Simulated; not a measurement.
## B on Ir(100): change of the work function

Aim: the work function of Ir(100) at several coverages of B (hollow site), and the dipole that each adsorbate carries.

Main program and level: unnamed code; plane-wave DFT, PBE, built-in PAW, in the first sound run; inputs show where later runs differ.

**1. The starting structure**

The cell holds 4 atoms: 4 Ir. Cell: a = 2.715 Å, b = 2.715 Å, c = 23.760 Å, α = 90.0°, β = 90.0°, γ = 90.0°. Vacuum lies along c.

**2. The clean slab**

The bare slab comes first, as the zero from which every change is counted. The two lowest layers are held at bulk places and the upper ones relax. The dipole correction removes the false field that a one-sided slab makes across the periodic vacuum, so each face gets a flat vacuum level of its own.

Input file input.yaml:

```yaml
crystal:
  lattice:
    - [2.7152900398, 0.0, 0.0]
    - [0.0, 2.7152900398, 0.0]
    - [0.0, 0.0, 23.76]
  atoms:
    - { symbol: Ir, position: [0.5, 0.5, 0.3787878788] }
    - { symbol: Ir, position: [0.0, 0.0, 0.4595959596] }
    - { symbol: Ir, position: [0.5, 0.5, 0.5404040404] }
    - { symbol: Ir, position: [0.0, 0.0, 0.6212121212] }
kpoints:
  mp_grid: { grid: [11, 11, 1] }
hamiltonian:
  xc: pbe
scf:
  occupations: { method: fermi_dirac, width: 0.1 }
  convergence: { dr2_threshold: 1.0e-08 }
efield:
  axis: 3
  dipole_correction: true
  ramp_position: 0.97
  ramp_width: 0.06
relax:
  f_tol: 0.02
  max_steps: 60
  constraints: [{ sites: [0, 1] }]
output:
  write_potential: true
  write_density: true
  volumetric_format: npy
```

Command:

```console
dft run input.yaml --threads 4 --pin off --max-ram 12288MiB --backend cpu --events-out ev --progress --plain --runs-dir out
```

Numbers of over 12 decimals in the logs are rounded to 6 here.

The program printed:

```text
Engine: dft, aarch64-unknown-linux-gnu
Pseudopotentials: kind: paw
Pseudopotential: Ir, paw, valence charge 17, recommended cutoff 420 eV (normal), Ir.paw
Functional definition: PBE
  parameter kappa = 0.804
  parameter beta = 0.066725
  exchange = pbe_x(kappa = kappa, mu = beta*pi^2/3)
  correlation = pbe_c(beta = beta)
Crystal: 4 atoms, lattice volume = 175.178 Å³
Basis set: ecut = 420 eV, 3491 PW (Γ), exchange–correlation on 40×40×320 points (8 copies of the dense FFT grid, shifted against one another)
Bands: 41, of which v1, the nominal top of the filled ones, is band 34 counted from 1 (33 counted from 0)
Symmetry: 8 space group operations
k-points: 21 of 121
Non-local potential: Ir, projectors of the file, l = 0: 3, l = 1: 2, l = 2: 2, l = 3: 1
PAW form: soft (Blöchl's): semilocal exchange-correlation on the pseudo side does not see the compensation charge
PAW one-centre angular grid: Ir, 590 points (default); XC on 64 Gauss nodes
Initial density: superposition of atomic densities (neutral atoms: chi_scale 0, normalization atom), corrected by the library's trained network
Initial wavefunctions: pseudopotential atomic-orbital guess
Functional: x = pbe(κ = 0.804, μ = 0.219515), c = pbe(β = 0.066725)
SCF iter   1: F=—  HF=-47738.584378 eV  |F-HF|=—  |Δ(HF+E_count)|=         —  Δρ=7.02e-3  dr2=6.47e-1  ethr=1.77e-3  p=0.000 e·Å  D=3.95e-14 V/Å  ΔV_dip=-0.00 eV  dr2_dipole=9.02e-7  V_vac-E_F(+/−)=5.13/5.13 eV  ⟨swp⟩=8.0  Hψ=3854  notcnv=0
efield: sawtooth ramp at fractional position 0.9700 (set: `efield.ramp_position`, or a place that a band, a saddle search or an elastic batch's reference lends), width 0.0600; the density the first Hamiltonian is built on has a dipole p = 0.000 e·Å; the dipole correction subtracts the counter field D = 3.95e-14 V/Å, which shifts the + side's vacuum level by -0.00 eV against the − side's; the planar-averaged density in the ramp window peaks in size at 9.4e-7 e/Å³
preconditioner: auto → LDOS  [metal: Δε(μ)=0.019 eV  Ē_g=5.964 eV  σ=0.100 eV  W_gap=0.05  n_scr=28 (ndim 8)  ℏωp=16.8 eV  f_vac=0.604  D(μ)=5.51/eV (n_scr^D=38)  β→1.0]
SCF iter   2: F=—  HF=-47738.564760 eV  |F-HF|=—  |Δ(HF+E_count)|=   1.96e-2  Δρ=3.60e-3  dr2=3.62e-2  ethr=9.52e-4  p=-0.000 e·Å  D=-5.24e-5 V/Å  ΔV_dip=0.00 eV  dr2_dipole=8.06e-7  V_vac-E_F(+/−)=5.47/5.47 eV  ⟨swp⟩=2.4  Hψ=1196  notcnv=0  defer=1
SCF iter   3: F=—  HF=-47738.564211 eV  |F-HF|=—  |Δ(HF+E_count)|=   5.49e-4  Δρ=2.20e-3  dr2=2.18e-2  ethr=5.32e-5  p=-0.000 e·Å  D=-8.48e-6 V/Å  ΔV_dip=0.00 eV  dr2_dipole=7.94e-8  V_vac-E_F(+/−)=5.45/5.45 eV  ⟨swp⟩=3.1  Hψ=1782  notcnv=0  defer=1
SCF iter   4: F=—  HF=-47738.560125 eV  |F-HF|=—  |Δ(HF+E_count)|=   4.09e-3  Δρ=3.44e-4  dr2=3.36e-4  ethr=3.20e-5  p=-0.000 e·Å  D=-1.22e-5 V/Å  ΔV_dip=0.00 eV  dr2_dipole=3.89e-8  V_vac-E_F(+/−)=5.51/5.51 eV  ⟨swp⟩=2.0  Hψ=1265  notcnv=0  defer=1
SCF iter   5: F=—  HF=-47738.560137 eV  |F-HF|=—  |Δ(HF+E_count)|=   1.26e-5  Δρ=1.58e-4  dr2=1.77e-4  ethr=4.94e-7  p=-0.000 e·Å  D=-6.35e-6 V/Å  ΔV_dip=0.00 eV  dr2_dipole=6.19e-9  V_vac-E_F(+/−)=5.53/5.53 eV  ⟨swp⟩=3.0  Hψ=1658  notcnv=0  defer=1
SCF iter   6: F=—  HF=-47738.560118 eV  |F-HF|=—  |Δ(HF+E_count)|=   1.93e-5  Δρ=5.79e-5  dr2=8.80e-6  ethr=2.60e-7  p=-0.000 e·Å  D=-8.23e-7 V/Å  ΔV_dip=0.00 eV  dr2_dipole=2.86e-10  V_vac-E_F(+/−)=5.55/5.55 eV  ⟨swp⟩=2.0  Hψ=1260  notcnv=0  defer=1
SCF iter   7: F=—  HF=-47738.560160 eV  |F-HF|=—  |Δ(HF+E_count)|=   4.15e-5  Δρ=1.69e-5  dr2=6.58e-7  ethr=1.29e-8  p=-0.000 e·Å  D=-2.67e-7 V/Å  ΔV_dip=0.00 eV  dr2_dipole=1.72e-10  V_vac-E_F(+/−)=5.55/5.55 eV  ⟨swp⟩=2.8  Hψ=1533  notcnv=0  defer=1
SCF iter   8: F=—  HF=-47738.560161 eV  |F-HF|=—  |Δ(HF+E_count)|=   1.75e-6  Δρ=5.60e-6  dr2=7.29e-8  ethr=9.67e-10  p=-0.000 e·Å  D=-9.17e-8 V/Å  ΔV_dip=0.00 eV  dr2_dipole=1.41e-11  V_vac-E_F(+/−)=5.55/5.55 eV  ⟨swp⟩=2.4  Hψ=1435  notcnv=0  defer=1
SCF iter   9: F=-47738.560162 eV  HF=-47738.560161 eV  |F-HF|=1.85e-8  |Δ(HF+E_count)|=   9.74e-8  Δρ=1.56e-6  dr2=4.84e-9  ethr=1.47e-11  p=-0.000 e·Å  D=-5.29e-8 V/Å  ΔV_dip=0.00 eV  dr2_dipole=1.64e-12  V_vac-E_F(+/−)=5.55/5.55 eV  ⟨swp⟩=11.0  Hψ=6817  notcnv=0
SCF 1 converged in 9 iterations: F = -47738.560162 eV  dr2 = 4.84e-9
  greatest PAW one-centre occupation: 1.000 electrons in one spin orbital (limit 2), on the Ir atom at site 1 (counted from 0), in its partial waves of l = 0
relax step   1: F+E_penalty+E_count = -47738.56016151 eV  Δ(F+E_penalty+E_count) = +0.000e0 eV  max|allowed force component| = 8.575e-1 eV/Å  Δτ_max = 0.0000 Å  (9 SCF iters, accepted)
Initial density: handed on by an earlier stage of this run
Initial wavefunctions: those handed on with the density
iter 1 solved again at ethr=2.87e-4 eV; its pass at ethr=3.10e-3 eV (dr2=1.95e-1 eV) is discarded
SCF iter   1: F=—  HF=-47738.577530 eV  |F-HF|=—  |Δ(HF+E_count)|=         —  Δρ=5.24e-3  dr2=1.84e-1  ethr=2.87e-4  p=0.000 e·Å  D=1.70e-8 V/Å  ΔV_dip=-0.00 eV  dr2_dipole=5.01e-2  V_vac-E_F(+/−)=5.53/5.53 eV  ⟨swp⟩=2.0  Hψ=3250  notcnv=0  defer=1
efield: sawtooth ramp at fractional position 0.9700 (set: `efield.ramp_position`, or a place that a band, a saddle search or an elastic batch's reference lends), width 0.0600; the density the first Hamiltonian is built on has a dipole p = 0.000 e·Å; the dipole correction subtracts the counter field D = 1.70e-8 V/Å, which shifts the + side's vacuum level by -0.00 eV against the − side's; the planar-averaged density in the ramp window peaks in size at 5.0e-6 e/Å³
preconditioner: auto → LDOS  [metal: Δε(μ)=0.011 eV  Ē_g=6.069 eV  σ=0.100 eV  W_gap=0.03  n_scr=28 (ndim 8)  ℏωp=16.8 eV  f_vac=0.605  D(μ)=5.74/eV (n_scr^D=38)  β→1.0]
SCF iter   2: F=—  HF=-47738.577158 eV  |F-HF|=—  |Δ(HF+E_count)|=   3.73e-4  Δρ=2.77e-3  dr2=3.07e-2  ethr=2.71e-4  p=0.002 e·Å  D=2.18e-3 V/Å  ΔV_dip=-0.05 eV  dr2_dipole=1.14e-4  V_vac-E_F(+/−)=5.53/5.58 eV  ⟨swp⟩=2.0  Hψ=1377  notcnv=0  defer=1
SCF iter   3: F=—  HF=-47738.569072 eV  |F-HF|=—  |Δ(HF+E_count)|=   8.09e-3  Δρ=5.76e-4  dr2=1.57e-3  ethr=4.51e-5  p=0.001 e·Å  D=8.77e-4 V/Å  ΔV_dip=-0.02 eV  dr2_dipole=2.30e-4  V_vac-E_F(+/−)=5.56/5.58 eV  ⟨swp⟩=2.4  Hψ=1384  notcnv=0  defer=1
SCF iter   4: F=—  HF=-47738.568828 eV  |F-HF|=—  |Δ(HF+E_count)|=   2.44e-4  Δρ=1.79e-4  dr2=1.32e-4  ethr=2.31e-6  p=0.001 e·Å  D=8.01e-4 V/Å  ΔV_dip=-0.02 eV  dr2_dipole=1.18e-5  V_vac-E_F(+/−)=5.56/5.58 eV  ⟨swp⟩=2.9  Hψ=1579  notcnv=0  defer=1
[...]
SCF iter   2: F=—  HF=-47738.586947 eV  |F-HF|=—  |Δ(HF+E_count)|=   1.01e-3  Δρ=1.24e-3  dr2=7.43e-3  ethr=9.36e-5  p=-0.000 e·Å  D=-9.14e-5 V/Å  ΔV_dip=0.00 eV  dr2_dipole=4.11e-4  V_vac-E_F(+/−)=5.58/5.58 eV  ⟨swp⟩=2.0  Hψ=1370  notcnv=0  defer=1
SCF iter   3: F=—  HF=-47738.585300 eV  |F-HF|=—  |Δ(HF+E_count)|=   1.65e-3  Δρ=2.94e-4  dr2=4.73e-4  ethr=1.09e-5  p=0.000 e·Å  D=3.75e-4 V/Å  ΔV_dip=-0.01 eV  dr2_dipole=1.06e-4  V_vac-E_F(+/−)=5.57/5.58 eV  ⟨swp⟩=2.8  Hψ=1483  notcnv=0  defer=1
SCF iter   4: F=—  HF=-47738.585262 eV  |F-HF|=—  |Δ(HF+E_count)|=   3.87e-5  Δρ=8.64e-5  dr2=2.12e-5  ethr=6.96e-7  p=0.000 e·Å  D=3.21e-4 V/Å  ΔV_dip=-0.01 eV  dr2_dipole=2.28e-6  V_vac-E_F(+/−)=5.57/5.58 eV  ⟨swp⟩=2.4  Hψ=1401  notcnv=0  defer=1
SCF iter   5: F=—  HF=-47738.585282 eV  |F-HF|=—  |Δ(HF+E_count)|=   1.98e-5  Δρ=3.51e-5  dr2=1.43e-6  ethr=3.12e-8  p=0.000 e·Å  D=3.84e-4 V/Å  ΔV_dip=-0.01 eV  dr2_dipole=1.89e-9  V_vac-E_F(+/−)=5.57/5.58 eV  ⟨swp⟩=2.3  Hψ=1298  notcnv=0  defer=1
SCF iter   6: F=—  HF=-47738.585293 eV  |F-HF|=—  |Δ(HF+E_count)|=   1.10e-5  Δρ=9.20e-6  dr2=2.52e-7  ethr=2.11e-9  p=0.000 e·Å  D=4.40e-4 V/Å  ΔV_dip=-0.01 eV  dr2_dipole=2.57e-9  V_vac-E_F(+/−)=5.56/5.58 eV  ⟨swp⟩=2.2  Hψ=1520  notcnv=0  defer=1
SCF iter   7: F=—  HF=-47738.585293 eV  |F-HF|=—  |Δ(HF+E_count)|=   4.83e-7  Δρ=3.72e-6  dr2=4.57e-8  ethr=3.71e-10  p=0.000 e·Å  D=4.57e-4 V/Å  ΔV_dip=-0.01 eV  dr2_dipole=1.22e-11  V_vac-E_F(+/−)=5.56/5.57 eV  ⟨swp⟩=2.6  Hψ=1464  notcnv=0  defer=1
SCF iter   8: F=-47738.585293 eV  HF=-47738.585293 eV  |F-HF|=1.40e-8  |Δ(HF+E_count)|=   5.83e-8  Δρ=1.26e-6  dr2=5.38e-9  ethr=1.47e-11  p=0.000 e·Å  D=4.76e-4 V/Å  ΔV_dip=-0.01 eV  dr2_dipole=2.68e-10  V_vac-E_F(+/−)=5.56/5.57 eV  ⟨swp⟩=11.1  Hψ=6625  notcnv=0
SCF 3 converged in 8 iterations: F = -47738.585293 eV  dr2 = 5.38e-9
relax step   3: F+E_penalty+E_count = -47738.58529312 eV  Δ(F+E_penalty+E_count) = -1.642e-2 eV  max|allowed force component| = 3.401e-2 eV/Å  Δτ_max = 0.0287 Å  (8 SCF iters, accepted)
[...]
relax step   4: F+E_penalty+E_count = -47738.58520070 eV  Δ(F+E_penalty+E_count) = +9.242e-5 eV  max|allowed force component| = 2.848e-2 eV/Å  Δτ_max = 0.0091 Å  (7 SCF iters, rejected (line search))
SCF iter   1: F=—  HF=-47738.585387 eV  |F-HF|=—  |Δ(HF+E_count)|=         —  Δρ=3.78e-4  dr2=1.21e-3  ethr=1.42e-5  p=0.000 e·Å  D=5.01e-4 V/Å  ΔV_dip=-0.01 eV  dr2_dipole=3.97e-4  V_vac-E_F(+/−)=5.56/5.57 eV  ⟨swp⟩=2.1  Hψ=1721  notcnv=0  defer=1
efield: sawtooth ramp at fractional position 0.9700 (set: `efield.ramp_position`, or a place that a band, a saddle search or an elastic batch's reference lends), width 0.0600; the density the first Hamiltonian is built on has a dipole p = 0.000 e·Å; the dipole correction subtracts the counter field D = 5.01e-4 V/Å, which shifts the + side's vacuum level by -0.01 eV against the − side's; the planar-averaged density in the ramp window peaks in size at 4.2e-6 e/Å³
preconditioner: auto → LDOS  [metal: Δε(μ)=0.027 eV  Ē_g=6.023 eV  σ=0.100 eV  W_gap=0.07  n_scr=28 (ndim 8)  ℏωp=16.8 eV  f_vac=0.604  D(μ)=5.74/eV (n_scr^D=38)  β→1.0]
SCF iter   2: F=—  HF=-47738.585325 eV  |F-HF|=—  |Δ(HF+E_count)|=   6.21e-5  Δρ=1.09e-4  dr2=1.02e-4  ethr=1.77e-6  p=0.000 e·Å  D=4.51e-4 V/Å  ΔV_dip=-0.01 eV  dr2_dipole=2.77e-5  V_vac-E_F(+/−)=5.56/5.57 eV  ⟨swp⟩=2.0  Hψ=1367  notcnv=0  defer=1
SCF iter   3: F=—  HF=-47738.585329 eV  |F-HF|=—  |Δ(HF+E_count)|=   4.04e-6  Δρ=8.07e-5  dr2=2.26e-5  ethr=1.50e-7  p=0.000 e·Å  D=4.68e-4 V/Å  ΔV_dip=-0.01 eV  dr2_dipole=4.24e-8  V_vac-E_F(+/−)=5.56/5.57 eV  ⟨swp⟩=3.0  Hψ=1693  notcnv=0  defer=1
SCF iter   4: F=—  HF=-47738.585340 eV  |F-HF|=—  |Δ(HF+E_count)|=   1.13e-5  Δρ=1.43e-5  dr2=7.69e-7  ethr=3.33e-8  p=0.000 e·Å  D=4.52e-4 V/Å  ΔV_dip=-0.01 eV  dr2_dipole=1.37e-8  V_vac-E_F(+/−)=5.56/5.57 eV  ⟨swp⟩=2.4  Hψ=1450  notcnv=0  defer=1
SCF iter   5: F=—  HF=-47738.585351 eV  |F-HF|=—  |Δ(HF+E_count)|=   1.08e-5  Δρ=4.45e-6  dr2=3.67e-8  ethr=1.13e-9  p=0.000 e·Å  D=4.70e-4 V/Å  ΔV_dip=-0.01 eV  dr2_dipole=1.36e-9  V_vac-E_F(+/−)=5.56/5.57 eV  ⟨swp⟩=2.5  Hψ=1580  notcnv=0  defer=1
SCF iter   6: F=-47738.585351 eV  HF=-47738.585351 eV  |F-HF|=3.20e-8  |Δ(HF+E_count)|=   1.94e-7  Δρ=1.42e-6  dr2=7.63e-9  ethr=1.47e-11  p=0.000 e·Å  D=4.75e-4 V/Å  ΔV_dip=-0.01 eV  dr2_dipole=3.51e-10  V_vac-E_F(+/−)=5.56/5.57 eV  ⟨swp⟩=10.8  Hψ=6610  notcnv=0
SCF 5 converged in 6 iterations: F = -47738.585351 eV  dr2 = 7.63e-9
relax step   5: F+E_penalty+E_count = -47738.58535135 eV  Δ(F+E_penalty+E_count) = -5.823e-5 eV  max|allowed force component| = 3.086e-4 eV/Å  Δτ_max = 0.0035 Å  (6 SCF iters, accepted)
NSCF: frozen V_eff on 21 k-points
the band table was solved once a step of the walk had ended and its energy, with any forces and stress, was formed, with the checks that follow a solve (4279 applications of the Hamiltonian). They found nothing against the state; the energy, forces and stress were not computed again (output.eigenvalues in the input reference)
WARN: The output density's exchange-correlation potential varies sharply where the density is thin. Do not read a vacuum level from v_tot or v_xc, or from such a field of the output density. On a cell that repeats whose density bears no net charge and no dipole along the vacuum's axis use v_es (v_loc + v_h of the components); under efield.dipole_correction with no amplitude use v_es + v_field, which holds any externa [...]
SCF converged after 6 iterations
Free energy (F): -47738.585351 eV
Harris-Foulkes:  -47738.585351 eV  (|F-HF|=3.20e-8)
Internal energy: -47738.399720 eV  (E = F + TS)
E sigma→0 (E₀):  -47738.492536 eV
Entropy (-TS):   -0.185631 eV (-46.408 meV/atom)
Fermi energy:    4.533024 eV
Dipole field:    D = 0.000448 V/Å  (p = 0.000434 e·Å, saw-weighted, corrected)
Work function:   Φ+ = 5.5623 eV   Φ− = 5.5729 eV
Levels:          The Fermi level and band energies are counted from a zero that moves with the ramp; work functions are not
--- Per-component energies (eV) ---
  E_band       = -1742.847619
  E_kinetic    = 2485.639137
  E_local      = -108957.000603  (includes V_loc(G=0)·N_el)
  E_nonlocal   = 292.594751
  E_hartree    = 53278.981396
  E_xc         = -1067.334510
  E_vxc        = -1194.110120  (∫ρ·V_xc dr)
  E_paw        = -36893.863222  (= ΣΔE_a)
  E_vpaw       = -927.939207  (= ΣTr[D̂ρ^β])
  E_aug_tail   = 0.000225  (compensation charges beyond the density's cutoff)
  E_efield     = 0.000000  (sawtooth field / dipole correction)
  E_vefield    = -0.000236  (∫n·V_field dr)
  E_ewald      = 43122.583107
  E_smearing   = -0.185631  (= −TS)
  E_closure    = -0.000000  (closes the sum)
  Σ components = -47738.585351   (vs F -47738.585351, Δ=0.00e0)
--- Forces (eV/Å), atoms counted from 1 ---
  atom   1  Ir     0.00000000     0.00000000     0.62766888
  atom   2  Ir     0.00000000     0.00000000    -0.62706372
  atom   3  Ir    -0.00000000     0.00000000    -0.00030859
  atom   4  Ir    -0.00000000     0.00000000    -0.00027232
  max |Σ_I F_I| component: 2.42e-5 eV/Å
--- Band table (eV; the first three rows and the last of 21) ---
  k-point 0: bands = [... 30 lower, 3.1853, 3.6896, 4.3762, 4.4577, 4.4577, 4.6555, 5.3321, 5.5797, ... 3 higher]
  k-point 1: bands = [... 30 lower, 3.2180, 3.5807, 3.6199, 3.8227, 4.5951, 4.8457, 5.0581, 5.4072, ... 3 higher]
  k-point 2: bands = [... 30 lower, 3.1187, 3.3343, 3.3944, 3.4710, 4.3844, 4.6736, 4.7374, 5.3763, ... 3 higher]
  k-point 20: bands = [... 30 lower, 4.9491, 5.0186, 5.5535, 5.8362, 6.3439, 6.5302, 7.4516, 8.8027, ... 3 higher]
--- Relaxed structure (5 steps of the walk, 4 accepted, 0 SCFs on fresh bases) ---
  F+E_penalty+E_count = -47738.58535135 eV   max|allowed force component| = 3.086e-4 eV/Å
  atoms:
    - { symbol: Ir, position: [0.5, 0.5, 0.3787878788] }
    - { symbol: Ir, position: [0.0, 0.0, 0.4595959596] }
    - { symbol: Ir, position: [0.5, 0.5, 0.542406] }
    - { symbol: Ir, position: [0, 0.0, 0.620517] }
```

Run time: 21 s. Hardware: 4 threads of Arm Neoverse V1, shared host; peak memory 0.49 GiB.

The steps of the relaxation:

```
step  energy less that of the first step (eV)  largest force component (eV/Å)
   1                                   0.0000                          0.8575
   2                                  -0.0087                          0.6937
   3                                  -0.0251                          0.0340
   4                                  -0.0250                          0.0285
   5                                  -0.0252                          0.0003
```

Relaxation step 4 was tried and not accepted.

The run keeps the 8 symmetry operations that it works with, so distortions that break them were not tested.

The atoms that moved most (Å):

```
atom     dx     dy      dz  length
 Ir3  0.000  0.000   0.048   0.048
 Ir4  0.000  0.000  -0.017   0.017
```

This step gave:

- energy at zero smearing: -47738.4925 eV
- work function, upper face: 5.562 eV
- dipole along the normal: 4.34e-4 e·Å

Running mean over 1.92 Å of the planar mean; the ramp of the sawtooth is left out. Electron's electrostatic potential energy less the Fermi level against z:

```
z (Å)  electron's electrostatic potential energy less the Fermi level (eV)
  3.0                                                                 5.57
  3.5                                                                 5.57
  4.0                                                                 5.57
  4.5                                                                 5.57
  5.0                                                                 5.57
  5.5                                                                 5.56
  6.0                                                                 5.52
  6.5                                                                 5.36
  7.0                                                                 4.75
  7.5                                                                 2.22
  8.0                                                                -3.50
  8.5                                                                -9.50
  9.0                                                                -12.3
  9.5                                                                -13.0
 10.0                                                                -13.2
 10.5                                                                -13.3
 11.0                                                                -13.3
 11.5                                                                -13.1
 12.0                                                                -13.0
 12.5                                                                -13.3
 13.0                                                                -13.7
 13.5                                                                -14.0
 14.0                                                                -13.9
 14.5                                                                -13.2
 15.0                                                                -11.5
 15.5                                                                -6.72
 16.0                                                               -0.288
 16.5                                                                 3.91
 17.0                                                                 5.14
 17.5                                                                 5.46
 18.0                                                                 5.53
 18.5                                                                 5.55
 19.0                                                                 5.56
 19.5                                                                 5.56
 20.0                                                                 5.56
 20.5                                                                 5.56
```

The relaxation took 5 steps and lowered the energy by 0.025 eV; the largest force on the free atoms ends at 3.1e-4 eV/Å.

The work function of the upper face is 5.56 eV.

[end of part 1 of 6]

[Logs are printed without paths, hosts, clocks, repeated set-up lines and the standing remarks that a program may print on its own settings, such as how far it seeks lower states.]

[Hosts, paths, dates, database ids (printed as entryN), source tags and the programs' standing remarks are cut or masked in the printed files.]

[Maps of the electrostatic potential energy from the program leave out the sawtooth potential of an applied field or a dipole correction, so their vacuum need not be flat; planar profiles and work functions include it.]
